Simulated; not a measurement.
# Simulated STM of 1T-TiS2, 3 layers, AA, part 2 of 3

What would an STM show on 1T-TiS2, 3 layers, AA at several biases?

Plane-wave DFT, r2SCAN-D4, built-in PAW (the session's first sound run).

So far. Step 2 (Relaxing the slab): The lattice constant a goes from 3.410 to 3.414 Å.

**3. Band densities for the images**

This step: plane-wave DFT, r2SCAN-D4, built-in PAW; Tersoff-Hamann images.

In the Tersoff-Hamann model the current follows the density of the states between the Fermi level and the bias, at the tip's place. That density is a faint tail, so the mesh is dense, empty bands are added and converged tightly, and narrow windows give the spectrum.

The cell differs from the one that the last finished run ended in (c 61.642 → 31.410 Å).

input.yaml

```yaml
crystal:
  lattice:
    - [3.4140318582, 0.0, 0.0]
    - [-1.7070159291, 2.9566383185, 0.0]
    - [0.0, 0.0, 31.409504923]
  atoms:
    - { symbol: S, position: [0.6666666667, 0.3333333333, 0.2706187194] }
    - { symbol: Ti, position: [0.0, 0.0, 0.3153437295] }
    - { symbol: S, position: [0.3333333333, 0.6666666667, 0.3599724261] }
    - { symbol: S, position: [0.6666666667, 0.3333333333, 0.4553500873] }
    - { symbol: Ti, position: [0.0, 0.0, 0.5] }
    - { symbol: S, position: [0.3333333333, 0.6666666667, 0.5446499127] }
    - { symbol: S, position: [0.6666666667, 0.3333333333, 0.6400275739] }
    - { symbol: Ti, position: [0.0, 0.0, 0.6846562705] }
    - { symbol: S, position: [0.3333333333, 0.6666666667, 0.7293812806] }
kpoints:
  mp_grid: { grid: [24, 24, 1] }
hamiltonian:
  xc: r2scan
  dispersion: d4
scf:
  occupations: { method: fermi_dirac, width: 0.05 }
  convergence: { dr2_threshold: 1.0e-09 }
  n_extra_bands: 16
efield:
  axis: 3
  dipole_correction: true
  ramp_position: 0.97
  ramp_width: 0.06
output:
  band_densities:
    - { e_range: [-1.2, 0] }
    - { e_range: [-2.0, 0] }
    - { e_range: [-2.8, 0] }
    - { e_range: [0, 1.2] }
    - { e_range: [0, 2.0] }
    - { e_range: [0, 2.8] }
    - { e_range: [-3.0, -2.8] }
    - { e_range: [-2.8, -2.6] }
    - { e_range: [-2.6, -2.4] }
    - { e_range: [-2.4, -2.2] }
    - { e_range: [-2.2, -2.0] }
    - { e_range: [-2.0, -1.8] }
    - { e_range: [-1.8, -1.6] }
    - { e_range: [-1.6, -1.4] }
    - { e_range: [-1.4, -1.2] }
    - { e_range: [-1.2, -1.0] }
    - { e_range: [-1.0, -0.8] }
    - { e_range: [-0.8, -0.6] }
    - { e_range: [-0.6, -0.4] }
    - { e_range: [-0.4, -0.2] }
    - { e_range: [-0.2, 0.0] }
    - { e_range: [0.0, 0.2] }
    - { e_range: [0.2, 0.4] }
    - { e_range: [0.4, 0.6] }
    - { e_range: [0.6, 0.8] }
    - { e_range: [0.8, 1.0] }
    - { e_range: [1.0, 1.2] }
    - { e_range: [1.2, 1.4] }
    - { e_range: [1.4, 1.6] }
    - { e_range: [1.6, 1.8] }
    - { e_range: [1.8, 2.0] }
    - { e_range: [2.0, 2.2] }
    - { e_range: [2.2, 2.4] }
    - { e_range: [2.4, 2.6] }
    - { e_range: [2.6, 2.8] }
    - { e_range: [2.8, 3.0] }
  band_residual_tolerance: 0.0001
  dos: { projected: true, e_range: [-5, 4] }
  write_potential: true
  write_density: true
  volumetric_format: npy
```

Command:

```console
$ dft run input.yaml --threads 4 --pin off --max-ram 6144MiB --backend cpu --events-out ev --progress --plain --runs-dir out
```

Numbers of over 12 decimals in the logs are rounded to 6 here.

Log:

```text
[...]
Crystal: 9 atoms, lattice volume = 317.049 Å³
Basis set: ecut = 500 eV, 8083 PW (Γ), exchange–correlation on 100×100×960 points (64 copies of the dense FFT grid, shifted against one another)
Bands: 52, of which v1, the nominal top of the filled ones, is band 36 counted from 1 (35 counted from 0)
Symmetry: 6 space group operations
k-points: 61 of 576 (time reversal used)
[...]
SCF iter   1: F=—  HF=-12962.367359 eV  |F-HF|=—  |Δ(HF+E_count)|=         —  Δρ=1.56e-2  dr2=1.40e0  dr2_τ=1.32e-1  ethr=1.77e-3  p=-0.000 e·Å  D=-6.60e-14 V/Å  ΔV_dip=0.00 eV  dr2_dipole=1.89e-8  V_vac-E_F(+/−)=5.75/5.75 eV  ⟨swp⟩=8.0  Hψ=14854  notcnv=0  defer=39
efield: sawtooth ramp at fractional position 0.9700 (set: `efield.ramp_position`, or a place that a band, a saddle search or an elastic batch's reference lends), width 0.0600; the density the first Hamiltonian is built on has a dipole p = -0.000 e·Å; the dipole correction subtracts the counter field D = -6.60e-14 V/Å, which shifts the + side's vacuum level by +0.00 eV against the − side's; the planar-averaged density in the ramp window peaks in size at 3.7e-5 e/Å³
[...]
SCF iter   2: F=—  HF=-12962.468894 eV  |F-HF|=—  |Δ(HF+E_count)|=   1.02e-1  Δρ=1.45e-2  dr2=1.11e0  dr2_τ=8.99e-2  ethr=1.77e-3  p=-0.000 e·Å  D=-1.85e-5 V/Å  ΔV_dip=0.00 eV  dr2_dipole=2.68e-7  V_vac-E_F(+/−)=6.19/6.19 eV  ⟨swp⟩=4.0  Hψ=7014  notcnv=0  defer=385
[...]
SCF iter  17: F=-12962.336632 eV  HF=-12962.336632 eV  |F-HF|=6.24e-10  |Δ(HF+E_count)|=  4.84e-10  Δρ=1.31e-7  dr2=3.70e-10  dr2_τ=3.49e-12  ethr=1.00e-12  p=0.000 e·Å  D=1.28e-6 V/Å  ΔV_dip=-0.00 eV  dr2_dipole=2.26e-10  V_vac-E_F(+/−)=6.02/6.02 eV  ⟨swp⟩=5.8  Hψ=8055  notcnv=0
SCF 1 converged in 17 iterations: F = -12962.336632 eV  dr2 = 3.70e-10
[...]
NSCF: frozen V_eff on 6 k-points
efield: sawtooth ramp at fractional position 0.9700 (kept from the solve that this one continues, or follows in the run), width 0.0600; the density the first Hamiltonian is built on has a dipole p = 0.000 e·Å; the dipole correction subtracts the counter field D = 1.28e-6 V/Å, which shifts the + side's vacuum level by -0.00 eV against the − side's; the planar-averaged density in the ramp window peaks in size at 5.5e-7 e/Å³
[...]
SCF converged after 17 iterations
an eigenvalue changed by more than its tolerance at an iteration that met the thresholds in force, so the SCF went on 2 times, its first undamped step at iteration 15: the last check found none over its tolerance
Free energy (F): -12962.336632 eV
[...]
Internal energy: -12962.335154 eV  (E = F + TS)
E sigma→0 (E₀):  -12962.335893 eV
Entropy (-TS):   -0.001478 eV (-0.164 meV/atom)
Fermi energy:    1.432087 eV
Dipole field:    D = -0.000015 V/Å  (p = -0.000026 e·Å, saw-weighted, corrected)
Work function:   Φ+ = 6.0160 eV   Φ− = 6.0156 eV
Levels:          The Fermi level and band energies are counted from a zero that moves with the ramp; work functions are not
[...]
--- Band table (eV; the first three rows and the last of 61) ---
  k-point 0: bands = [... 32 lower, 1.3298, 1.3298, 1.3627, 1.3627, 1.9787, 1.9787, 1.9901, 1.9901, ... 12 higher]
  k-point 1: bands = [... 32 lower, 1.1410, 1.1491, 1.2050, 1.2389, 2.0592, 2.0761, 2.0808, 2.0948, ... 12 higher]
  k-point 2: bands = [... 32 lower, 0.8884, 0.8959, 0.9608, 0.9974, 2.1523, 2.1648, 2.1681, 2.3295, ... 12 higher]
  k-point 60: bands = [... 32 lower, -1.1404, -1.1404, -1.0292, -1.0291, 2.6966, 2.7135, 2.7163, 3.1192, ... 12 higher]
--- Band densities, each state counted as filled ---
  window                                       electrons  max residual (eV)  cut levels
  e_range: [-1.2, 0]                            2.336806             1.7e-6           0
  e_range: [-2, 0]                              8.340278             1.8e-6           0
  e_range: [-2.8, 0]                           13.378472             1.8e-6           0
  e_range: [0, 1.2]                             6.138889             7.3e-6           0
  e_range: [0, 2]                              16.239583             2.1e-5           0
  e_range: [0, 2.8]                            18.000000             2.1e-5           0
  e_range: [-3, -2.8]                           3.968750             7.4e-7           0
  e_range: [-2.8, -2.6]                         1.215278             8.1e-7           0
  e_range: [-2.6, -2.4]                         1.246528             9.5e-7           0
  e_range: [-2.4, -2.2]                         1.354167             1.6e-6           0
  e_range: [-2.2, -2]                           1.222222             1.3e-6           0
  e_range: [-2, -1.8]                           1.666667             1.3e-6           0
  e_range: [-1.8, -1.6]                         1.729167             1.0e-6           0
  e_range: [-1.6, -1.4]                         1.458333             1.8e-6           0
  e_range: [-1.4, -1.2]                         1.149306             1.6e-6           0
  e_range: [-1.2, -1]                           0.791667             1.4e-6           0
  e_range: [-1, -0.8]                           0.562500             1.6e-6           0
  e_range: [-0.8, -0.6]                         0.440972             1.7e-6           0
  e_range: [-0.6, -0.4]                         0.395833             1.4e-6           0
  e_range: [-0.4, -0.2]                         0.104167             5.8e-7           0
  e_range: [-0.2, 0]                            0.041667             5.6e-7           0
  e_range: [0, 0.2]                             0.052083             2.6e-6           0
  e_range: [0.2, 0.4]                           0.520833             4.7e-6           0
  e_range: [0.4, 0.6]                           1.000000             7.3e-6           0
  e_range: [0.6, 0.8]                           1.729167             4.5e-6           0
  e_range: [0.8, 1]                             1.666667             4.5e-6           0
  e_range: [1, 1.2]                             1.170139             5.0e-6           0
  e_range: [1.2, 1.4]                           0.895833             4.0e-6           0
  e_range: [1.4, 1.6]                           1.690972             1.2e-5           0
  e_range: [1.6, 1.8]                           4.166667             2.1e-5           0
  e_range: [1.8, 2]                             3.347222             1.1e-5           0
  e_range: [2, 2.2]                             1.760417             9.6e-6           0
  e_range: [2.2, 2.4]                           0.000000                  -           0
  e_range: [2.4, 2.6]                           0.000000                  -           0
  e_range: [2.6, 2.8]                           0.000000                  -           0
  e_range: [2.8, 3]                             0.854167             4.5e-5           0
```

Run time: 3.4 min. Hardware: 4 threads of Arm Neoverse N1, shared host; peak memory 2.1 GiB; 14 min of CPU time.

This step gave:

| Item | Value |
| --- | --- |
| energy at zero smearing | -12962.3359 eV |
| dipole along the normal | -2.59e-5 e·Å |
| decay constant at -1.2 V | 1.384 Å⁻¹ |
| decay constant at -2 V | 1.440 Å⁻¹ |
| decay constant at -2.8 V | 1.475 Å⁻¹ |
| decay constant at +1.2 V | 1.355 Å⁻¹ |
| decay constant at +2 V | 1.195 Å⁻¹ |
| decay constant at +2.8 V | 1.190 Å⁻¹ |

Tip height over the top atom over a1 and a2. Constant current at the density 1.144e-04 e/Å^3, sample bias +1.2 V.

Ten even steps from '_' (1.80 Å) to '@' (2.78 Å):
```
____::--==++****####%%%%%%%%%%####****++==--::____
..::--==++**####%%%%%%%%%%%%%%%%####**++==--::..__
::--==++**####%%%%%%@@@@@@%%%%%%####**++==--::....
--==++**####%%%%@@@@@@@@@@@@%%%%####**++==--::::::
==++**####%%%%@@@@@@@@@@@@@@%%%%####**++==--::::--
++**####%%%%@@@@@@@@@@@@@@@@%%%%####**++==------==
****##%%%%@@@@@@@@@@@@@@@@@@%%%%##****++==----==++
**##%%%%@@@@@@@@@@@@@@@@@@@@%%%%##**++++======++++
####%%%%@@@@@@@@@@@@@@@@@@%%%%####**++========++**
##%%%%@@@@@@@@@@@@@@@@@@@@%%%%##****++======++****
##%%%%@@@@@@@@@@@@@@@@@@%%%%####**++++====++++**##
##%%%%@@@@@@@@@@@@@@@@%%%%####****++++==++++****##
##%%%%%%@@@@@@@@@@%%%%%%####****++++====++++****##
##%%%%%%%%%%%%%%%%%%%%####****++++======++++****##
####%%%%%%%%%%%%%%######****++++========++++****##
####################******++++==========++++******
****##########********++++++============++++++****
****************++++++++++==============++++++++++
++++++++++++++++++============================++++
========================++++++++++++++============
----------------======++++++++++++++++======------
::::::::::::----====++++**********++++====----::::
..__....::::--==++++****************++++==--::::..
______..::--==++++****##########****++++==--::..__
____..::--==++****################****++==--::..__
```
Columns: a1 from 0 to 0.96; rows upwards: a2 from 0 to 0.96.

Tip height over the top atom over a1 and a2. Constant current at the density 3.775e-04 e/Å^3, sample bias +2 V.

Ten even steps from '0' (2.15 Å) to '9' (2.71 Å):
```
0012345667777777665432100
0123456677888877665432100
1234567788888887765432111
2345677889999887765432111
3456778899999887765432222
4567789999999987765432223
5667889999999887665433334
5678899999999887655433345
6778999999999877654433445
6788999999998876554434455
7788999999988776544444456
7788999999887765544444556
7788889888877655444444556
7778888887776554444444556
6777777777665544433444556
6667777666555444333444555
5666666655544443333444455
5555555554444443334444445
4444444444444444444444444
3333333333344444444433333
2222222333444444444433322
1111122334445555544433221
0001122344555555554432211
0001123455566666555432110
0001234556677776655432100
```
Columns: a1 from 0 to 0.96; rows upwards: a2 from 0 to 0.96.

Tip height over the top atom over a1 and a2. Constant current at the density 4.245e-04 e/Å^3, sample bias -2.8 V.

Values in Å, 12 rows by 16 columns, each cell a mean:
```
2.12 2.21 2.33 2.43 2.51 2.57 2.60 2.62 2.62 2.59 2.55 2.48 2.40 2.29 2.17 2.10
2.26 2.36 2.47 2.56 2.62 2.66 2.69 2.69 2.67 2.64 2.58 2.50 2.40 2.29 2.19 2.17
2.39 2.49 2.58 2.65 2.70 2.72 2.73 2.72 2.70 2.65 2.58 2.49 2.38 2.28 2.23 2.28
2.49 2.57 2.65 2.70 2.74 2.75 2.75 2.73 2.69 2.62 2.54 2.44 2.34 2.27 2.29 2.37
2.55 2.62 2.68 2.72 2.74 2.75 2.73 2.69 2.64 2.57 2.48 2.37 2.29 2.28 2.35 2.44
2.57 2.63 2.68 2.71 2.72 2.71 2.68 2.63 2.57 2.47 2.38 2.29 2.25 2.29 2.38 2.47
2.56 2.61 2.64 2.66 2.65 2.63 2.59 2.53 2.46 2.36 2.27 2.20 2.22 2.29 2.39 2.48
2.51 2.55 2.57 2.57 2.56 2.52 2.47 2.40 2.33 2.24 2.18 2.16 2.21 2.29 2.38 2.45
2.43 2.45 2.46 2.45 2.43 2.39 2.34 2.28 2.24 2.19 2.18 2.19 2.23 2.28 2.34 2.38
2.30 2.31 2.31 2.30 2.29 2.28 2.28 2.28 2.28 2.28 2.27 2.27 2.27 2.27 2.28 2.29
2.16 2.16 2.18 2.22 2.26 2.31 2.35 2.38 2.40 2.40 2.39 2.36 2.32 2.27 2.22 2.18
2.06 2.10 2.19 2.28 2.37 2.44 2.48 2.52 2.52 2.51 2.49 2.44 2.37 2.28 2.18 2.10
```
Columns: a1 from 0 to 0.96; rows upwards: a2 from 0 to 0.96.

Tip height over the top atom over a1 and a2. Constant current at the density 4.598e-06 e/Å^3, sample bias -2.8 V.

Ten even steps from '0' (3.90 Å) to '9' (4.12 Å):
```
0001234456666666544321000
0012345567777776554321000
0123456677888776654321000
1234567788888877654321101
2345677889998877654321111
3456778999999877654321112
3456789999999876543222222
4567889999998876543222223
5677899999998776543222234
5678899999988765432222234
5678899999887654332222334
5678889988876554322222345
5677888887765543222222345
5677777777655432211122345
5666777666544322111122344
5556666555433221111122334
4455555444332211111122334
3444444333222211111222233
3333333222222211112222222
2222222222222222222222222
1111111222222222222222211
0000111222233333332222111
0000011223334444333221100
0000112234445554443221100
0000123345555555543321000
```
Columns: a1 from 0 to 0.96; rows upwards: a2 from 0 to 0.96.

Density over a1 and a2. Constant height 4 Å over the top atom, sample bias -2 V.

Ten even steps from '0' (3.28 × 1e-6 e/Å³) to '9' (5.61 × 1e-6 e/Å³):
```
0001123344555554433211000
0011233455666655433211000
0112344567777765443211000
1123456677887766543211000
1234567788888776543211001
2334677899998776433211111
2345678999998765432211112
3456789999998765432111112
3457789999987754332111123
4567889999887654322111223
4567889998876543221111223
4567788887765433211111233
4567777777654332211112233
4556677665543322111112233
4455666554433221111112233
3444554443322211111112223
3334443333221111111111223
2333333222211111111111222
2222222211111111111111112
1111111111111111111111111
1111111111111222211111111
0000001111222222222111100
0000001112223333222111000
0000011223333333332211000
0000112233444444332211000
```
Columns: a1 from 0 to 0.96; rows upwards: a2 from 0 to 0.96.

Table of local density of states 4 A over the top atom by energy, zero at the Fermi level of the run, which the smearing sets inside the gap; values in e/(Å³ eV):

```csv
energy (eV),mean over the cell,over S (atom 9),over Ti (atom 8)
-2.90,1.3e-6,2.4e-6,1.1e-6
-2.70,4.1e-7,8.3e-7,2.5e-7
-2.50,4.6e-7,1.1e-6,1.8e-7
-2.30,6.1e-7,1.5e-6,1.5e-7
-2.10,8.9e-7,1.8e-6,3.5e-7
-1.90,1.2e-6,2.3e-6,5.9e-7
-1.70,1.3e-6,2.4e-6,6.1e-7
-1.50,1.9e-6,3.0e-6,1.3e-6
-1.30,4.5e-6,5.8e-6,3.8e-6
-1.10,3.4e-6,4.5e-6,2.7e-6
-0.90,3.7e-6,4.6e-6,3.2e-6
-0.70,1.3e-6,1.6e-6,1.2e-6
-0.50,3.4e-6,3.9e-6,3.1e-6
-0.30,3.0e-9,3.9e-9,2.0e-9
-0.10,1.6e-10,6.6e-12,2.3e-19
0.10,4.7e-8,9.0e-8,6.4e-9
0.30,6.1e-7,1.1e-6,1.6e-7
0.50,1.6e-6,2.5e-6,9.1e-7
0.70,3.0e-6,4.1e-6,2.1e-6
0.90,2.9e-6,4.2e-6,2.0e-6
1.10,1.1e-6,1.9e-6,5.4e-7
1.30,2.9e-6,3.1e-6,2.7e-6
1.50,1.1e-5,1.1e-5,9.7e-6
1.70,1.3e-5,1.5e-5,1.1e-5
1.90,1.6e-5,1.7e-5,1.4e-5
2.10,9.3e-6,1.0e-5,8.9e-6
2.30,0,0,0
2.50,0,0,0
2.70,0,0,0
2.90,1.2e-5,1.1e-5,1.1e-5
```

States from -2.8 to 0 eV. Table of planar mean of the window's density by height over the top atom:

```
height over the top atom (Å)  planar mean of the window's density (e/Å³)
                        1.50                                     0.00946
                        1.75                                     0.00439
                        2.00                                     0.00201
                        2.25                                      9.2e-4
                        2.50                                      4.2e-4
                        2.75                                      2.0e-4
                        3.00                                      9.2e-5
                        3.25                                      4.3e-5
                        3.50                                      2.0e-5
                        3.75                                      9.6e-6
                        4.00                                      4.6e-6
                        4.25                                      2.2e-6
                        4.50                                      1.1e-6
                        4.75                                      5.2e-7
                        5.00                                      2.5e-7
                        5.25                                      1.2e-7
                        5.50                                      6.0e-8
                        5.75                                      2.9e-8
                        6.00                                      1.4e-8
                        6.25                                      7.0e-9
                        6.50                                      3.5e-9
                        6.75                                      1.7e-9
```

Projected DOS per atom over height of the atomic layer and energy from the Fermi level. Layers: S Ti S S Ti S S Ti S from below.

Ten even steps from '_' (0.00 states/eV) to '@' (4.72 states/eV), each cell a mean:
```
..--....--....--..
..==....==....==..
__::____::____::__
__________________
__++____==____++__
__@@____@@____@@__
__::____::____::__
__==____==____==__
__::____::____::__
__________________
__________________
__________________
..__....__....__..
::__::::__::::__::
::__::::__::::__::
..__..::__::..__..
::::::::..::::::::
------------------
..__..........__..
::......__......::
::..::::..::::..::
..................
```
Columns: height of the atomic layer (Å) from 8.5 to 22.9 (not evenly spaced); rows upwards: energy from the Fermi level (eV) from -4.97 to 3.92.

Band density in the ca plane at fractional y = 0.000, with atoms of Ti within 0.2 Å of it.

Ten even steps from '0' (0.000 Å⁻³) to '9' (0.067 Å⁻³), each cell a mean:
```
00000000000000000000001675100000000000167510
00000000000000000000111222110000000001122111
00000000000000000011221001121100000111100011
00000000000000000012332001233210001222100012
00000000000000000123332001233210001232100022
00000000000000000012221001222210001122100012
00000000000000000001111101111000000011110111
00000000000000000000011443100000000000134310
00000000000000000000001797100000000000279610
```
Columns run along c (16.0 Å, from fractional 0.04 to 0.55 of the cell), rows up along a (3.4 Å). Atoms in or near the plane, at fractional coordinates: Ti at (0.32, 0.00), Ti at (0.50, 0.00).

Band density in the ca plane at fractional y = 0.000, with atoms of Ti within 0.2 Å of it.

Ten even steps from '0' (0.00 Å⁻³) to '9' (0.23 Å⁻³), each cell a mean:
```
00000000000000000000001685100000000000168510
00000000000000000000111222111000000011122211
00000000000000000011221101222100001122110112
00000000000000000012332101233210001233210123
00000000000000000023332101233210001233210123
00000000000000000012332101222210001222210122
00000000000000000001121111111100000111111111
00000000000000000000011443100000000001144310
00000000000000000000001796100000000000179610
```
Columns run along c (16.0 Å, from fractional 0.04 to 0.55 of the cell), rows up along a (3.4 Å). Atoms in or near the plane, at fractional coordinates: Ti at (0.32, 0.00), Ti at (0.50, 0.00).

Band density in the ca plane at fractional y = 0.000, with atoms of Ti within 0.2 Å of it.

Values in Å⁻³, 5 rows by 16 columns, each cell a mean:
```
0.00 0.00 0.00 0.00 0.00 0.00 0.01 0.03 0.16 0.10 0.03 0.01 0.01 0.04 0.18 0.08
0.00 0.00 0.00 0.00 0.00 0.00 0.03 0.09 0.05 0.07 0.08 0.02 0.04 0.09 0.04 0.08
0.00 0.00 0.00 0.00 0.00 0.00 0.05 0.12 0.06 0.08 0.11 0.03 0.06 0.12 0.04 0.09
0.00 0.00 0.00 0.00 0.00 0.00 0.02 0.07 0.06 0.07 0.06 0.02 0.03 0.07 0.06 0.07
0.00 0.00 0.00 0.00 0.00 0.00 0.01 0.03 0.21 0.12 0.02 0.00 0.01 0.03 0.25 0.08
```
Columns run along c (16.0 Å, from fractional 0.04 to 0.55 of the cell), rows up along a (3.4 Å). Atoms in or near the plane, at fractional coordinates: Ti at (0.32, 0.00), Ti at (0.50, 0.00).

Over the biases and setpoints the corrugation runs from 0.12 to 0.98 Å.

(Part 2 of 3 ends here.)

[Logs are printed without paths, hosts, clocks, repeated set-up lines and the standing remarks that a program may print on its own settings, such as how far it seeks lower states.]

[Hosts, paths, dates, database ids (printed as entryN), source tags and the programs' standing remarks are cut or masked in the printed files.]
